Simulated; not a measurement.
# K on Ru(0001): change of the work function, part 3 of 4

How does one ordered layer of K (hcp site) change the work function of Ru(0001), and what dipole does each adsorbate carry?

Plane-wave DFT, PBE, built-in PAW.

So far, work function, upper face (eV): step 2 (the clean slab) 5.03; step 3 (the covered slab) 1.67; step 5 (the slab at 0.25 ML, atoms frozen) 1.68.

### Step 6. The substrate of the 0.25 ML cell alone

System of this step: K/Ru(0001), substrate alone, atoms held. The cell holds 16 atoms: 16 Ru. Cell: a = 5.400 Å, b = 5.400 Å, c = 27.694 Å, α = 90.0°, β = 90.0°, γ = 60.0°. Vacuum lies along c.

The second part, atoms unmoved.

input.yaml reads:

```yaml
crystal:
  lattice:
    - [5.4, 0.0, 0.0]
    - [2.7, 4.6765371804, 0.0]
    - [0.0, 0.0, 27.6936067313]
  atoms:
    - { symbol: Ru, position: [0.3333333333, 0.3333333333, 0.324984755] }
    - { symbol: Ru, position: [0.0, 0.0, 0.4022011329] }
    - { symbol: Ru, position: [0.3333333333, 0.3333333333, 0.4803867823] }
    - { symbol: Ru, position: [0.0, 0.0, 0.5563408708] }
    - { symbol: Ru, position: [0.3333333333, 0.8333333333, 0.324984755] }
    - { symbol: Ru, position: [0.0, 0.5, 0.4022011329] }
    - { symbol: Ru, position: [0.3325717648, 0.8337141176, 0.4801241277] }
    - { symbol: Ru, position: [-0.0038213457, 0.5019106729, 0.5554874896] }
    - { symbol: Ru, position: [0.8333333333, 0.3333333333, 0.324984755] }
    - { symbol: Ru, position: [0.5, 0.0, 0.4022011329] }
    - { symbol: Ru, position: [0.8337141176, 0.3325717648, 0.4801241277] }
    - { symbol: Ru, position: [0.5019106729, -0.0038213457, 0.5554874896] }
    - { symbol: Ru, position: [0.8333333333, 0.8333333333, 0.324984755] }
    - { symbol: Ru, position: [0.5, 0.5, 0.4022011329] }
    - { symbol: Ru, position: [0.8337141176, 0.8337141176, 0.4801241277] }
    - { symbol: Ru, position: [0.5019106729, 0.5019106729, 0.5554874896] }
kpoints:
  mp_grid: { grid: [7, 7, 1] }
hamiltonian:
  xc: pbe
scf:
  occupations: { method: fermi_dirac, width: 0.1 }
  convergence: { dr2_threshold: 1.0e-08 }
efield:
  axis: 3
  dipole_correction: true
  ramp_position: 0.97
  ramp_width: 0.06
output:
  write_potential: true
  write_density: true
  volumetric_format: npy
```

The run is started by

```
dft run input.yaml --threads 4 --pin off --max-ram 6144MiB --backend cpu --events-out ev --progress --plain --runs-dir out
```

Numbers of over 12 decimals in the logs are rounded to 6 here.

Output:

```text
[...]
Crystal: 16 atoms, lattice volume = 699.355 Å³
Basis set: ecut = 420 eV, 13575 PW (Γ)
Bands: 154, of which v1, the nominal top of the filled ones, is band 128 counted from 1 (127 counted from 0)
Symmetry: 6 space group operations
[...]
k-points: 8 of 49 (time reversal used)
[...]
SCF iter   1: F=—  HF=-94050.904194 eV  |F-HF|=—  |Δ(HF+E_count)|=         —  Δρ=6.95e-3  dr2=1.30e0  ethr=1.77e-3  p=0.014 e·Å  D=3.66e-3 V/Å  ΔV_dip=-0.10 eV  dr2_dipole=8.96e-4  V_vac-E_F(+/−)=4.64/4.74 eV  ⟨swp⟩=8.0  Hψ=5185  notcnv=0
[...]
SCF iter   9: F=-94050.888469 eV  HF=-94050.888469 eV  |F-HF|=4.06e-9  |Δ(HF+E_count)|=   1.17e-8  Δρ=1.07e-6  dr2=8.44e-9  ethr=3.91e-12  p=0.004 e·Å  D=1.04e-3 V/Å  ΔV_dip=-0.03 eV  dr2_dipole=2.19e-11  V_vac-E_F(+/−)=5.05/5.08 eV  ⟨swp⟩=4.4  Hψ=4538  notcnv=0
SCF 1 converged in 9 iterations: F = -94050.888469 eV  dr2 = 8.44e-9
[...]
SCF converged after 9 iterations
Free energy (F): -94050.888469 eV
[...]
Internal energy: -94050.233463 eV  (E = F + TS)
E sigma→0 (E₀):  -94050.560966 eV
Entropy (-TS):   -0.655007 eV (-40.938 meV/atom)
Fermi energy:    3.873414 eV
Dipole field:    D = 0.001039 V/Å  (p = 0.004015 e·Å, saw-weighted, corrected)
Work function:   Φ+ = 5.0473 eV   Φ− = 5.0760 eV
[...]
--- Band table (eV; the first three rows and the last of 8) ---
  k-point 0: bands = [... 124 lower, 4.0621, 4.0651, 4.8545, 4.8545, 4.9349, 4.9349, 4.9424, 5.0105, ... 22 higher]
  k-point 1: bands = [... 124 lower, 4.0022, 4.0038, 4.2717, 4.6388, 4.6397, 4.7680, 4.8454, 4.8638, ... 22 higher]
  k-point 2: bands = [... 124 lower, 3.7407, 3.7513, 3.7733, 3.9051, 3.9525, 4.4255, 4.4261, 4.4512, ... 22 higher]
  k-point 7: bands = [... 124 lower, 3.2755, 3.4491, 3.5255, 3.5303, 3.5769, 3.8178, 3.8278, 4.1039, ... 22 higher]
```

Wall time 31 s (4 threads of Arm Neoverse V2, shared host); peak memory 2.5 GiB.

Numbers from this step:

| Property | Result |
| --- | --- |
| energy at zero smearing | -94050.5610 eV |
| work function, upper face | 5.047 eV |
| work function, lower face | 5.076 eV |
| dipole along the normal | 0.004015 e·Å |
| step between the vacuum levels | -0.02877 eV |

The work function of the upper face is 5.05 eV.

### Step 7. The adsorbate layer of the 0.25 ML cell alone

System of this step: K/Ru(0001), adsorbate layer alone, atoms held. The cell holds 1 atom: 1 K. Cell: a = 5.400 Å, b = 5.400 Å, c = 27.694 Å, α = 90.0°, β = 90.0°, γ = 60.0°. Vacuum lies along c.

The third part; a free layer of atoms may carry a moment, so spin is on.

input.yaml, the sections that differ from step 6:

```yaml
crystal:
  lattice:
    - [5.4, 0.0, 0.0]
    - [2.7, 4.6765371804, 0.0]
    - [0.0, 0.0, 27.6936067313]
  atoms:
    - { symbol: K, position: [0.3333333333, 0.3333333333, 0.6616487213], spin: 1.0 }
magnetization:
  spin_polarized: true
# kpoints, hamiltonian, scf, efield, output: as in step 6
```

Output:

```text
[...]
Crystal: 1 atoms, lattice volume = 699.355 Å³
Basis set: ecut = 420 eV, 13575 PW (Γ)
Bands: 9, of which v1, the nominal top of the filled ones, is band 5 counted from 1 (4 counted from 0)
Symmetry: 12 space group operations
k-points: 8 of 49
[...]
Starting moments: Σ|m| = 1 μB on 1 of 1 site
[...]
SCF iter   1: F=—  HF=-1537.238705 eV  |F-HF|=—  |Δ(HF+E_count)|=         —  Δρ=8.38e-3 (↑8.38e-3 ↓7.65e-3)  dr2=3.31e-2  dr2_m=4.11e-1  M=0.094 μB ∫|m|=0.112 μB  β_m=0.30  ethr=3.56e-4  p=-0.000 e·Å  D=-6.23e-10 V/Å  ΔV_dip=0.00 eV  dr2_dipole=3.65e-12  V_vac-E_F(+/−)=2.60/2.60 eV  ⟨swp⟩=1.0  Hψ=1663  notcnv=0
[...]
spin=Collinear: LDOS preconditioning applied to the charge; magnetization (m = ρ↑ − ρ↓) channel mixes plain (no charge-response kernel on spin).
SCF iter   2: F=—  HF=-1537.343202 eV  |F-HF|=—  |Δ(HF+E_count)|=   1.04e-1  Δρ=5.87e-3 (↑5.87e-3 ↓5.54e-3)  dr2=2.02e-2  dr2_m=2.08e-1  M=0.078 μB ∫|m|=0.090 μB  β_m=0.30  ethr=3.56e-4  p=-0.000 e·Å  D=-5.50e-7 V/Å  ΔV_dip=0.00 eV  dr2_dipole=3.13e-10  V_vac-E_F(+/−)=2.59/2.59 eV  ⟨swp⟩=2.2  Hψ=191  notcnv=0  κ⁻¹=1.0e0(r=1)
[...]
SCF iter   8: F=—  HF=-1537.452193 eV  |F-HF|=—  |Δ(HF+E_count)|=   1.77e-3  Δρ=7.48e-4 (↑7.47e-4 ↓7.48e-4)  dr2=1.17e-7  dr2_m=3.58e-3  M=0.027 μB ∫|m|=0.029 μB  β_m=0.39  ethr=3.02e-9  p=0.000 e·Å  D=1.80e-6 V/Å  ΔV_dip=-0.00 eV  dr2_dipole=2.24e-14  V_vac-E_F(+/−)=2.44/2.44 eV  ⟨swp⟩=3.0  Hψ=290  notcnv=0
[...]
spin-set hold released at iteration 8 (site moments contracting): the magnetisation degrees of freedom join the quasi-Newton model from the next iteration; the mixer history was flushed
SCF iter   9: F=—  HF=-1537.453278 eV  |F-HF|=—  |Δ(HF+E_count)|=   1.09e-3  Δρ=4.73e-4 (↑4.72e-4 ↓4.73e-4)  dr2=6.91e-8  dr2_m=1.43e-3  M=0.022 μB ∫|m|=0.023 μB  β_m=0.58  ethr=1.30e-9  p=0.000 e·Å  D=1.83e-6 V/Å  ΔV_dip=-0.00 eV  dr2_dipole=3.06e-14  V_vac-E_F(+/−)=2.44/2.44 eV  ⟨swp⟩=3.0  Hψ=300  notcnv=0
density mixer auto → msr1: a metal under ldos (density of states about μ 0.84 of a free-electron gas's, 10 screened modes)
SCF iter  10: F=—  HF=-1537.454050 eV  |F-HF|=—  |Δ(HF+E_count)|=   7.72e-4  Δρ=2.09e-5 (↑2.09e-5 ↓2.08e-5)  dr2=1.30e-8  dr2_m=2.78e-6  M=0.010 μB ∫|m|=0.010 μB  β_m=0.79  ethr=7.68e-10  p=0.000 e·Å  D=1.92e-6 V/Å  ΔV_dip=-0.00 eV  dr2_dipole=8.62e-14  V_vac-E_F(+/−)=2.44/2.44 eV  ⟨swp⟩=3.3  Hψ=338  notcnv=0
[...]
SCF iter  14: F=-1537.454086 eV  HF=-1537.454086 eV  |F-HF|=1.27e-10  |Δ(HF+E_count)|=   6.08e-9  Δρ=9.29e-8 (↑6.09e-8 ↓9.29e-8)  dr2=1.16e-10  dr2_m=6.23e-12  M=0.000 μB ∫|m|=0.000 μB  ethr=3.68e-12  p=0.000 e·Å  D=2.04e-6 V/Å  ΔV_dip=-0.00 eV  dr2_dipole=3.92e-15  V_vac-E_F(+/−)=2.44/2.44 eV  ⟨swp⟩=3.1  Hψ=382  notcnv=0
SCF 1 converged in 14 iterations: F = -1537.454086 eV  dr2 = 1.16e-10
[...]
WARN: the starting moments were not kept: the SCF closed with an absolute magnetisation of 1.3e-5 μB, where they sum to 1 μB in size (1 site). That is at most 0.1 of that sum. Measured as dr2_m measures the in/out step, that magnetisation stands 5.8e-12 eV from none, at or under the dr2_threshold of 1.0e-8 eV: it is no larger than a step whose dr2_m would equal this threshold. The system may hold no moment; this SCF  [...]
[...]
SCF converged after 14 iterations
Magnetization: 0.0000 μB (4.5000 up, 4.5000 down)
Absolute magnetization: 0.0000 μB (∫|ρ↑−ρ↓|, with the PAW one-centre terms)
[...]
Per-site moments (μB) at R_I (Å): [(5.1386256723729225e-6, 2.227500)]
Free energy (F): -1537.454086 eV
[...]
Internal energy: -1537.413269 eV  (E = F + TS)
E sigma→0 (E₀):  -1537.433678 eV
Entropy (-TS):   -0.040817 eV (-40.817 meV/atom)
Fermi energy:    -1.944861 eV
Dipole field:    D = 0.000002 V/Å  (p = 0.000008 e·Å, saw-weighted, corrected)
Work function:   Φ+ = 2.4431 eV   Φ− = 2.4431 eV
[...]
--- Band table (eV; the first three rows and the last of 16) ---
[...]
```

Run time: 5 s. Hardware: 4 threads; peak memory 0.86 GiB; 18 s of CPU time.

Numbers from this step:

```
energy at zero smearing   : -1537.4337 eV
work function, upper face : 2.443 eV
dipole along the normal   : 8.07e-6 e·Å
```

At this spacing and smearing the free layer keeps no moment.

### Step 8. Density difference at 0.25 ML

This step: plane-wave DFT, PBE, built-in PAW; density difference on adsorption.

The densities of the parts are taken from that of the whole and averaged over planes; the first moment of what is left gives the step in the potential.

This step gave:

- largest charge moved: 0.009683 e/Å²
- potential step from the moved charge: -3.358 eV

The electron density difference oscillates, so the rows of the table below give means over windows of 1 Å about each position, cut where the curve ends. Its maxima inside the range that stand out by 2 % of the span (Å: e/Å³): 9.1: 2.7e-4, 12.8: 0.00151, 13.7: 0.00116, 15.4: 0.00251, 16.6: 0.0129, 19.0: -0.00269. Its minima: 12.3: -2.5e-4, 13.3: -0.00240, 15.0: -0.00359, 15.7: -0.00668, 18.0: -0.00406, 19.6: -0.00328.

Planar mean, whole system less its parts. Table of electron density difference by z; means over each step:

```tsv
z (Å)	electron density difference (e/Å³)
4	-3.0e-7
5	-2.5e-6
6	-1.5e-5
7	-3.5e-5
8	5.8e-5
9	7.9e-6
10	-1.7e-5
11	-6.3e-5
12	-1.0e-4
13	-8.9e-5
14	2.2e-4
15	-8.8e-4
16	0.00182
17	0.00869
18	-0.00325
19	-0.00312
20	-0.00261
21	-7.1e-4
22	-6.7e-6
23	6.1e-5
24	3.2e-5
25	1.2e-5
26	3.4e-6
27	7.9e-7
```

Planar mean, whole system less its parts. Table of electrons moved below z by z:

```tsv
z (Å)	electrons moved below z (e/Å²)
4	-1.5e-8
5	-1.0e-6
6	-8.3e-6
7	-3.9e-5
8	-1.9e-5
9	1.3e-5
10	2.6e-5
11	-1.1e-5
12	-1.0e-4
13	3.3e-4
14	3.4e-5
15	-7.6e-4
16	-0.00281
17	0.00760
18	0.00803
19	0.00451
20	0.00148
21	4.1e-5
22	-1.3e-4
23	-7.1e-5
24	-2.6e-5
25	-7.7e-6
26	-1.8e-6
27	-2.3e-7
```

(Continued in part 4 of 4.)

[Logs are printed without paths, hosts, clocks, repeated set-up lines and the standing remarks that a program may print on its own settings, such as how far it seeks lower states.]

[Hosts, paths, dates, database ids (printed as entryN), source tags and the programs' standing remarks are cut or masked in the printed files.]

[Maps of the electrostatic potential energy from the program leave out the sawtooth potential of an applied field or a dipole correction, so their vacuum need not be flat; planar profiles and work functions include it.]
